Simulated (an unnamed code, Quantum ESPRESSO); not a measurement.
# STM maps of graphene, 3×3 cell, one C replaced by B, part 3 of 5

Wanted: constant-height and constant-current maps of graphene, 3×3 cell, one C replaced by B.

Quantum ESPRESSO 7.5; plane-wave DFT, PBE, GBRV ultrasoft pseudopotentials; geometry and cross-check by the unnamed code with PAW datasets.

So far. Step 2 (Relaxation with the unnamed code): The relaxation lowers the energy by 17 meV an atom. Step 4 (Potential by pp.x): The vacuum is flat to 0.1 meV/Å, so its level is well defined. Inside the slab the curve depends on the local part of the pseudopotentials; only the vacuum level has a meaning of its own.

**5. Non-self-consistent run on a denser mesh**

An energy window needs more k-points and empty bands than the ground state, and tightly converged tails in the vacuum.

The input, nscf.in:

```
&control
  prefix = 'nscf'
  outdir = './out'
  pseudo_dir = './pseudo'
  calculation = 'nscf'
/
&system
  ibrav = 0
  nat = 18
  ntyp = 2
  ecutwfc = 40
  ecutrho = 200
  occupations = 'smearing'
  smearing = 'gaussian'
  degauss = 0.01
  nbnd = 52
  nspin = 2
  starting_magnetization(1) = 0.17
/
&electrons
  conv_thr = 1e-09
  mixing_beta = 0.4
  electron_maxstep = 120
  mixing_mode = 'local-TF'
  diago_full_acc = .true.
/
ATOMIC_SPECIES
  B   10.8100  b_pbe_v1.4.uspp.F.UPF
  C   12.0110  c_pbe_v1.2.uspp.F.UPF
CELL_PARAMETERS angstrom
  7.40099999999502 0.00000000000000 0.00000000000000
  -3.70049999999751 6.40945401340432 0.00000000000000
  0.00000000000000 0.00000000000000 15.00000000000000
ATOMIC_POSITIONS crystal
  B   0.222222222222 0.111111111111 0.500000000000
  C   0.220878583029 0.445364558749 0.500000000000
  C   0.220878583029 0.775514024280 0.500000000000
  C   0.557819309053 0.112454750304 0.500000000000
  C   0.557819309053 0.445364558749 0.500000000000
  C   0.555555555556 0.777777777778 0.500000000000
  C   0.887968774584 0.112454750304 0.500000000000
  C   0.888888888889 0.444444444444 0.500000000000
  C   0.887968774584 0.775514024280 0.500000000000
  C   0.106766707060 0.226566626273 0.500000000000
  C   0.111141561179 0.555570780590 0.500000000000
  C   0.106766707060 0.880200080787 0.500000000000
  C   0.453133252546 0.226566626273 0.500000000000
  C   0.444296704726 0.555260076118 0.500000000000
  C   0.444296704726 0.889036628608 0.500000000000
  C   0.777762552744 0.222191772154 0.500000000000
  C   0.777762552744 0.555570780590 0.500000000000
  C   0.778073257215 0.889036628608 0.500000000000
K_POINTS automatic
  7 7 1 0 0 0
```

Launch:

```console
$ cp -r out/scf.save out/nscf.save
$ cp out/scf.xml out/nscf.xml
$ OMP_NUM_THREADS=1 mpirun -n 4 pw.x -nk 1 -in nscf.in > nscf.out
```

What it wrote:

```text
[banner, memory and clock lines left out]
Program PWSCF v.7.5 starts
[citation notice left out]

[...]
Message from routine setup:
[...]
bravais-lattice index     =            0
     lattice parameter (alat)  =      13.9859  a.u.
     unit-cell volume          =    4801.7473 (a.u.)^3
     number of atoms/cell      =           18
     number of atomic types    =            2
     number of electrons       =        71.00
     number of Kohn-Sham states=           52
     kinetic-energy cutoff     =      40.0000  Ry
     charge density cutoff     =     200.0000  Ry
     Exchange-correlation= SLA  PW   PBE  PBE
                           (   1   4   3   4   0   0   0)

[...]
PseudoPot. # 1 for B  read from file:
     ./pseudo/b_pbe_v1.4.uspp.F.UPF
     Pseudo is Ultrasoft + core correction, Zval =  3.0
     Generated by new atomic code, or converted to UPF format
     Using radial grid of  781 points,  4 beta functions with:
                l(1) =   0
                l(2) =   0
                l(3) =   1
                l(4) =   1
     Q(r) pseudized with  8 coefficients,  rinner =    1.100   1.100   1.100

     PseudoPot. # 2 for C  read from file:
     ./pseudo/c_pbe_v1.2.uspp.F.UPF
     Pseudo is Ultrasoft + core correction, Zval =  4.0
     Generated by new atomic code, or converted to UPF format
     Using radial grid of  721 points,  4 beta functions with:
                l(1) =   0
                l(2) =   0
                l(3) =   1
                l(4) =   1
     Q(r) pseudized with  8 coefficients,  rinner =    1.100   1.100   1.100

     atomic species   valence    mass     pseudopotential
     B                 3.00    10.81000     B ( 1.00)
     C                 4.00    12.01100     C ( 1.00)

     Starting magnetic structure
     atomic species   magnetization
     B               0.170
     C               0.000

     12 Sym. Ops. (no inversion) found ( 8 have fractional translation)

[...]
number of k points=     8  Gaussian smearing, width (Ry)=  0.0100
[...]
Dense  grid:   229543 G-vectors     FFT dimensions: (  72,  72, 128)

     Smooth grid:   164035 G-vectors     FFT dimensions: (  60,  60, 120)

     Generating pointlists ...
     new r_m :   0.0825 (alat units)  1.1537 (a.u.) for type    1
     new r_m :   0.0782 (alat units)  1.0935 (a.u.) for type    2

     The potential is recalculated from file :
     ./out/nscf.save/charge-density

     negative rho (up, down):  4.402E-04 4.402E-04
     Starting wfcs are   72 randomized atomic wfcs

     Band Structure Calculation
     Davidson diagonalization with overlap
     c_bands:  1 eigenvalues not converged
     c_bands:  1 eigenvalues not converged

     ethr =  1.41E-12,  avg # of iterations = 70.9

     End of band structure calculation

 ------ SPIN UP ------------

          k = 0.0000 0.0000 0.0000 ( 20475 PWs)   bands (ev):

   -21.0901 -18.7845 -18.7540 -18.7540 -18.4249 -18.4249 -16.9971 -14.3622
   -14.1416 -14.1416 -13.2337 -12.1618 -12.1618 -11.3471 -11.3471 -11.3219
   -10.7023 -10.7023  -9.2660  -9.1927  -7.6331  -7.5980  -7.5980  -7.4098
    -6.4927  -6.4512  -6.4512  -6.3867  -6.3867  -6.2552  -6.2552  -5.2236
    -4.0234  -4.0234  -1.7296  -1.6280  -1.6280  -0.9399   1.4616   2.3148
     2.6579   3.0410   3.1794   3.1794   3.5088   3.5088   4.2901   4.6637
     4.9687   4.9874   4.9874   5.0436

          k = 0.0000 0.1650 0.0000 ( 20489 PWs)   bands (ev):

   -21.0421 -19.3111 -18.9347 -18.5958 -18.1453 -18.0691 -16.8179 -14.9344
   -14.4515 -13.7723 -13.2664 -12.3293 -11.9548 -11.7117 -11.5810 -11.1191
   -10.3298 -10.2240  -9.2048  -8.8056  -7.8814  -7.7758  -7.7200  -7.3239
    -7.1083  -6.7096  -6.5280  -6.4435  -6.3495  -5.8907  -5.7809  -4.9384
    -4.2256  -4.1212  -2.4654  -2.0927  -0.9116  -0.4931   1.5345   2.0327
     2.3857   2.6440   2.7318   2.9270   3.9908   4.0763   4.0919   4.5842
     4.5852   4.6460   4.8510   5.1811

[...]
the Fermi energy is    -2.7855 ev
     (compare with:    -2.7887 eV, computed in scf)

[...]
```

This step gave:

* Fermi energy: -2.785 eV

**6. Image for the window -1 to 0 eV**

plot_num = 10 sums |ψ|² between emin and emax. In the Tersoff-Hamann picture the current is taken as proportional to this sum, best at low bias; filled states show at negative sample bias.

The input, ildos0.in:

```
&inputpp
  prefix = 'nscf'
  outdir = './out'
  filplot = 'ildos0.dat'
  plot_num = 10
  emin = -3.7855
  emax = -2.7855
/
```

Launch:

```console
$ OMP_NUM_THREADS=1 mpirun -n 4 pp.x -in ildos0.in > ildos0.out
```

What it wrote:

```text
[banner, memory and clock lines left out]
Program POST-PROC v.7.5 starts

          URL

     ./out/nscf.save/

     IMPORTANT: XC functional enforced from input :
     Exchange-correlation= PBE
                           (   1   4   3   4   0   0   0)
     Any further DFT definition will be discarded
     Please, verify this is what you really want

     negative rho (up, down):  4.402E-04 4.402E-04

     Calling punch_plot, plot_num =  10
     Writing data to file  ildos0.dat
     Message from routine chdens:
     namelist plot not found or invalid, exiting
```

Numbers from this step:

| Item | Value |
| --- | --- |
| corrugation, -1 to 0 eV, current set at 2.5 Å | 1.173 Å |
| corrugation, -1 to 0 eV, current set at 3.5 Å | 1.306 Å |
| decay constant κ of the states from -1 to 0 eV (the density falls as exp(−2κz)) | 1.669 Å⁻¹ |

Window -1 to 0 eV. Table of planar mean of the window's density by height over the top atom:

| height over the top atom (Å) | planar mean of the window's density (e/Å³) |
| --- | --- |
| 1.50 | 0.00290 |
| 1.70 | 0.00153 |
| 1.90 | 7.9e-4 |
| 2.10 | 4.1e-4 |
| 2.30 | 2.1e-4 |
| 2.50 | 1.1e-4 |
| 2.70 | 5.5e-5 |
| 2.90 | 2.8e-5 |
| 3.10 | 1.4e-5 |
| 3.30 | 7.3e-6 |
| 3.50 | 3.7e-6 |
| 3.70 | 1.9e-6 |
| 3.90 | 9.6e-7 |
| 4.10 | 5.6e-7 |
| 4.30 | 3.5e-7 |
| 4.50 | 1.9e-7 |
| 4.70 | 7.8e-8 |
| 4.90 | -1.7e-9 |

Density over a1 and a2. Window -1 to 0 eV about the Fermi level; constant height, 2.5 Å over the top atom.

Ten even steps from '0' (0.18 × 1e-4 e/Å³) to '9' (5.56 × 1e-4 e/Å³), each cell a mean:
```
123456654310000112221100001122110000
123455432100001122211000011222210000
123333221100112222110000112222111001
122222111111122211100000112222111111
111111111111111110000000011111111111
000000011111100000000000000111111000
000000000000000000000000000000000000
000000000000000111111000000000000000
000000000000111222211100000000000000
000000000001112222211100000000000000
000000000111112222111110000000000000
000000011111111111111100000000000000
000000111100000000111100000000000000
000001111100000001111100000000000000
000111222111111122211100000000000000
001223333333333333221100000000000000
112334555555555443221100000000000000
123456678887765433211100000000000011
123457899998764322111100000000001111
123568999987543211111110000000111111
123568898765321000111100000001111000
123567876542100001111100000111110000
```
Columns: a1 from 0 to 0.972; rows upwards: a2 from 0 to 0.972.

Tip height over the top atom over a1 and a2. Window -1 to 0 eV about the Fermi level; constant current, set by the mean density at 2.5 Å.

Values in Å, 12 rows by 16 columns, each cell a mean:
```
2.54 2.79 2.86 2.78 2.50 2.20 2.36 2.54 2.55 2.38 2.22 2.40 2.56 2.54 2.35 2.16
2.59 2.69 2.67 2.52 2.38 2.45 2.57 2.58 2.43 2.22 2.30 2.52 2.60 2.53 2.40 2.40
2.46 2.47 2.45 2.43 2.45 2.48 2.46 2.35 2.15 2.10 2.29 2.45 2.50 2.47 2.43 2.43
2.13 2.24 2.34 2.37 2.31 2.23 2.23 2.28 2.30 2.26 2.19 2.23 2.33 2.37 2.33 2.20
2.06 2.25 2.31 2.28 2.22 2.32 2.47 2.55 2.53 2.41 2.25 2.22 2.30 2.30 2.18 2.00
2.25 2.30 2.32 2.35 2.42 2.51 2.57 2.58 2.53 2.45 2.36 2.32 2.30 2.27 2.21 2.20
2.17 2.23 2.34 2.42 2.42 2.37 2.36 2.39 2.44 2.41 2.33 2.21 2.18 2.24 2.26 2.22
2.02 2.28 2.45 2.48 2.37 2.20 2.26 2.42 2.48 2.38 2.15 1.96 2.12 2.24 2.20 2.02
2.33 2.55 2.68 2.72 2.72 2.71 2.72 2.69 2.58 2.39 2.17 2.15 2.26 2.27 2.19 2.14
2.56 2.74 2.86 2.94 2.96 2.93 2.85 2.72 2.54 2.40 2.33 2.31 2.32 2.32 2.34 2.40
2.59 2.81 2.96 3.03 3.00 2.90 2.70 2.50 2.43 2.42 2.35 2.25 2.30 2.40 2.42 2.43
2.51 2.82 2.96 2.97 2.85 2.56 2.27 2.36 2.48 2.44 2.24 2.21 2.41 2.49 2.38 2.21
```
Columns: a1 from 0 to 0.972; rows upwards: a2 from 0 to 0.972.

Density over a1 and a2. Window -1 to 0 eV about the Fermi level; constant height, 3.5 Å over the top atom.

Ten even steps from '_' (-0.02 × 1e-5 e/Å³) to '@' (2.60 × 1e-5 e/Å³), each cell a mean:
```
::::==++++**++++==--::....____________..__..______________..____________
::::--========--::::..________________________________________________..
::::--::----::::::______..______..__..__..______....____..______..____..
..::::..::::....______..__..______..______________..______..________....
............____________..______..______________..______..____________..
..__....________________________________________________________________
________________________________________________________________________
________________________________....____________________________________
______________________________________..________________________________
________________..______....____..____....______..______________________
__________________________..____________________________________________
________________________________..__..__________________________________
________________________________________________________________________
__________..........____..____..__........______________________________
____............::::::::::::::::::::........____________________________
____....::::------====--====------::::......____________________________
......::----==++**********++++==--::::......____________________________
..::::--==++**##%%%%%%##****++==--::::....____________________________..
..::--==++**##%%@@@@@@%%****==--::::....______________________________..
::::==++####%%@@@@@@%%##**==--::....____________..______..____________..
::::==++**##%%@@%%##**++==::....______________________________________..
..--==++##########**==--::..____..______..______________..______..______
```
Columns: a1 from 0 to 0.972; rows upwards: a2 from 0 to 0.972.

Tip height over the top atom over a1 and a2. Window -1 to 0 eV about the Fermi level; constant current, set by the mean density at 3.5 Å.

Values in Å, 12 rows by 16 columns, each cell a mean:
```
3.69 3.89 3.93 3.88 3.65 3.37 3.28 3.40 3.41 3.31 3.23 3.32 3.42 3.39 3.27 3.37
3.66 3.73 3.69 3.60 3.35 3.37 3.41 3.43 3.35 3.19 3.29 3.40 3.44 3.38 3.34 3.43
3.52 3.52 3.45 3.33 3.32 3.37 3.36 3.33 3.03 2.99 3.27 3.36 3.39 3.34 3.31 3.39
3.20 3.20 3.23 3.31 3.27 3.23 3.24 3.29 3.24 3.26 3.22 3.23 3.30 3.28 3.22 3.19
3.06 3.16 3.21 3.18 3.22 3.26 3.36 3.42 3.40 3.31 3.23 3.19 3.20 3.19 3.13 3.02
3.14 3.18 3.20 3.29 3.34 3.39 3.42 3.43 3.38 3.37 3.31 3.21 3.18 3.17 3.11 3.11
3.10 3.15 3.25 3.30 3.29 3.33 3.28 3.33 3.32 3.29 3.22 3.16 3.10 3.15 3.21 3.14
3.08 3.30 3.44 3.53 3.48 3.45 3.47 3.51 3.48 3.39 3.19 3.00 3.05 3.15 3.11 3.01
3.38 3.57 3.70 3.84 3.85 3.86 3.83 3.73 3.60 3.42 3.19 3.13 3.16 3.17 3.13 3.16
3.59 3.78 3.97 4.02 4.07 4.04 3.92 3.76 3.56 3.37 3.23 3.20 3.20 3.21 3.24 3.36
3.73 3.92 4.05 4.10 4.09 4.00 3.81 3.60 3.38 3.30 3.32 3.21 3.28 3.30 3.31 3.43
3.72 3.93 4.06 4.05 3.97 3.76 3.47 3.34 3.34 3.35 3.23 3.22 3.32 3.35 3.33 3.40
```
Columns: a1 from 0 to 0.972; rows upwards: a2 from 0 to 0.972.

Density of the states in the window in the ca plane at fractional y = 0.111, with atoms of B and C within 0.2 Å of it.

Ten steps, logarithmic in the rise over the least value, from '0' (0.00 Å⁻³) to '9' (0.11 Å⁻³), each cell a mean:
```
000000000000000013566476421000000000000000
000000000000000124689797521000000000000000
000000000000000124689797531000000000000000
000000000000000013566366421000000000000000
000000000000000012454244320000000000000000
000000000000000012343244310000000000000000
000000000000000013454255421000000000000000
000000000000000013577687521000000000000000
000000000000000124689897531000000000000000
000000000000000013678687521000000000000000
000000000000000013565365421000000000000000
000000000000000123565366431000000000000000
000000000000000124665366532100000000000000
000000000000001235776477642100000000000000
000000000000001246798798753100000000000000
000000000000001246899899753110000000000000
000000000000001235787588643100000000000000
000000000000000135676377642100000000000000
000000000000000124565366532100000000000000
000000000000000113564255421000000000000000
```
Columns run along c (15.0 Å), rows up along a (7.4 Å). Atoms in or near the plane, at fractional coordinates: B at (0.50, 0.22), C at (0.50, 0.56), C at (0.50, 0.89).

Shared out to the nearest atoms, the density of the states in the window has 90 % on C; its largest share on one atom is 10 % (B1), and it takes 12 of the 18 atoms to pass 80 %.

**7. Image for the window 0 to 1 eV**

The input, ildos1.in:

```
&inputpp
  prefix = 'nscf'
  outdir = './out'
  filplot = 'ildos1.dat'
  plot_num = 10
  emin = -2.7855
  emax = -1.7855
/
```

Launch:

```console
$ OMP_NUM_THREADS=1 mpirun -n 4 pp.x -in ildos1.in > ildos1.out
```

This step gave:

- corrugation, 0 to 1 eV, current set at 2.5 Å: 1.298 Å
- decay constant κ of the states from 0 to 1 eV (the density falls as exp(−2κz)): 1.656 Å⁻¹

Window 0 to 1 eV. Table of planar mean of the window's density by height over the top atom:

| height over the top atom (Å) | planar mean of the window's density (e/Å³) |
| --- | --- |
| 1.50 | 0.00109 |
| 1.70 | 5.7e-4 |
| 1.90 | 2.9e-4 |
| 2.10 | 1.5e-4 |
| 2.30 | 7.4e-5 |
| 2.50 | 3.8e-5 |
| 2.70 | 1.9e-5 |
| 2.90 | 9.7e-6 |
| 3.10 | 5.0e-6 |
| 3.30 | 2.6e-6 |
| 3.50 | 1.3e-6 |
| 3.70 | 6.8e-7 |
| 3.90 | 3.5e-7 |
| 4.10 | 2.1e-7 |
| 4.30 | 1.4e-7 |
| 4.50 | 7.8e-8 |
| 4.70 | 3.4e-8 |
| 4.90 | 1.8e-9 |

Density over a1 and a2. Window 0 to 1 eV about the Fermi level; constant height, 2.5 Å over the top atom.

Ten even steps from '0' (0.05 × 1e-4 e/Å³) to '9' (1.86 × 1e-4 e/Å³), each cell a mean:
```
123456654310000112211100001122110000
123455432100001222221000011222210000
123333221000112222211001122222110001
122222110001122221110011122221110001
111111100011111111100001111111110001
000000001000000000000000000001110000
000000111000000001111000000001110000
000011111000000111211100000011110000
001111110000011222221100001111110000
111111111001112222211100111111111000
111111111011112222111111111111111111
111111100001111111100001111111111111
000000000000000000000000000001111110
000000111000000000111000000001111100
000011221111111112111000000011111000
001123333333333333211000000111110000
112334555555555443211000011111110000
123456778887765443211000111111110001
123467899998765322110001111111110001
123567999987543210000010000001110001
123568898764321000011100000001110000
023567877542100001111100000011110000
```
Columns: a1 from 0 to 0.972; rows upwards: a2 from 0 to 0.972.

Tip height over the top atom over a1 and a2. Window 0 to 1 eV about the Fermi level; constant current, set by the mean density at 2.5 Å.

Values in Å, 12 rows by 16 columns, each cell a mean:
```
2.51 2.78 2.84 2.76 2.45 2.12 2.33 2.53 2.54 2.37 2.21 2.38 2.55 2.52 2.31 2.07
2.56 2.68 2.64 2.47 2.30 2.41 2.55 2.59 2.49 2.36 2.40 2.54 2.59 2.51 2.34 2.33
2.40 2.41 2.39 2.36 2.39 2.43 2.45 2.42 2.37 2.36 2.39 2.45 2.45 2.41 2.36 2.36
1.97 2.19 2.36 2.39 2.29 2.15 2.22 2.37 2.43 2.35 2.18 2.17 2.33 2.40 2.34 2.13
2.20 2.41 2.47 2.41 2.24 2.25 2.46 2.57 2.54 2.38 2.21 2.31 2.45 2.46 2.34 2.14
2.45 2.49 2.48 2.40 2.38 2.46 2.55 2.57 2.50 2.40 2.38 2.45 2.50 2.47 2.41 2.40
2.36 2.35 2.36 2.37 2.35 2.33 2.33 2.34 2.37 2.36 2.34 2.34 2.38 2.44 2.46 2.42
1.97 2.20 2.39 2.42 2.30 2.11 2.17 2.36 2.42 2.31 2.04 2.04 2.32 2.44 2.40 2.18
2.22 2.51 2.65 2.71 2.70 2.69 2.70 2.67 2.55 2.31 2.08 2.27 2.46 2.47 2.34 2.11
2.52 2.72 2.86 2.93 2.95 2.92 2.84 2.70 2.50 2.34 2.35 2.45 2.50 2.45 2.35 2.34
2.56 2.79 2.95 3.02 2.99 2.88 2.68 2.45 2.36 2.37 2.37 2.36 2.38 2.39 2.36 2.36
2.47 2.80 2.95 2.96 2.83 2.52 2.19 2.29 2.43 2.38 2.18 2.16 2.36 2.43 2.32 2.12
```
Columns: a1 from 0 to 0.972; rows upwards: a2 from 0 to 0.972.

[end of part 3 of 5]

[Logs are printed without paths, hosts, clocks, repeated set-up lines and the standing remarks that a program may print on its own settings, such as how far it seeks lower states.]

[Hosts, paths, dates, database ids (printed as entryN), source tags and the programs' standing remarks are cut or masked in the printed files.]

[Maps of the electrostatic potential energy from the unnamed code leave out the sawtooth potential of an applied field or a dipole correction, so their vacuum need not be flat; planar profiles and work functions include it.]
